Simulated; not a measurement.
# honeycomb SiC 3 layers, AA': dipole of the cell against applied field, fitted and tested on a withheld row

System: honeycomb SiC 3 layers, AA', 3 C and 3 Si in the cell. Cell as run: a = 3.128, b = 3.128, c = 22.925 Å, angles 90.0, 90.0, 120.0°, 6 atoms. From the study “3-layer honeycomb SiC (AA') in a perpendicular field”.

Method: plane-wave DFT, PBE-D3(BJ), built-in PAW; response to a field along the normal, atoms held. The program's warnings: xc potential rough in thin density. Semilocal functionals give gaps that are too small, and excitons are not included.

The table, with one value held back:

```
applied field (V/Å)  dipole of the cell (e·Å)
               -0.1                   -0.0338
                  0                    0.0000
                0.1                         ?
                0.2                    0.0676
                0.3                    0.1014
```

**Question.** What dipole of the cell should the row at applied field = 0.1 V/Å hold? Fit a suitable law to the other rows.

**Law.** In a weak field the induced dipole is proportional to the field, so the points should lie on a straight line whose intercept is the permanent dipole. In symbols, p = c0 + c1 F, with dipole of the cell in e·Å.

**Fit.** Least squares on 4 rows: the means are 0.1 for F and 0.0338 for the value; the sums about the means are Sxx = 0.1 and Sxy = 0.0338. So c1 = Sxy/Sxx = 0.338 and c0 = 0.0338 − c1 × 0.1 = 0.

```
applied field (V/Å)  computed       fit  computed − fit
               -0.1   -0.0338  -0.03380         0.00000
                  0    0.0000   0.00000         0.00000
                0.2    0.0676   0.06760         0.00000
                0.3    0.1014   0.10140         0.00000
```

The slope, 0.338 e Å²/V, is the response of the cell; times 14.40 eV Å it is a polarisability volume α of 4.87 Å³. Over the cell's area of 8.471 Å², 4πα/A = 7.22 Å, which in a slab model is d (1 − 1/ε).

**Prediction.** At applied field = 0.1 V/Å the law predicts 0.03380 e·Å. The computed value is 0.0338 e·Å, within one unit of its last digit of the prediction. The row lies between fitted rows, so this is an interpolation. The miss is of the size of the rounding of the printed values.

Wall times in the study that this comes from, which may hold more runs than are used here (PBE-D3(BJ), SiC, 6 atoms, k-mesh 18×18×1, cutoff 420 eV), all on 2 threads of Arm Neoverse N1, shared host:

| run | runs | wall time |
| --- | --- | --- |
| SCF, bands and DOS | 1 | 24 s |
| SCF and bands | 4 | 28 to 29 s each |

[Logs are printed without paths, hosts, clocks, repeated set-up lines and the standing remarks that a program may print on its own settings, such as how far it seeks lower states.]

[Hosts, paths, dates, database ids (printed as entryN), source tags and the programs' standing remarks are cut or masked in the printed files.]

[Maps of the electrostatic potential energy from the program leave out the sawtooth potential of an applied field or a dipole correction, so their vacuum need not be flat; planar profiles and work functions include it.]
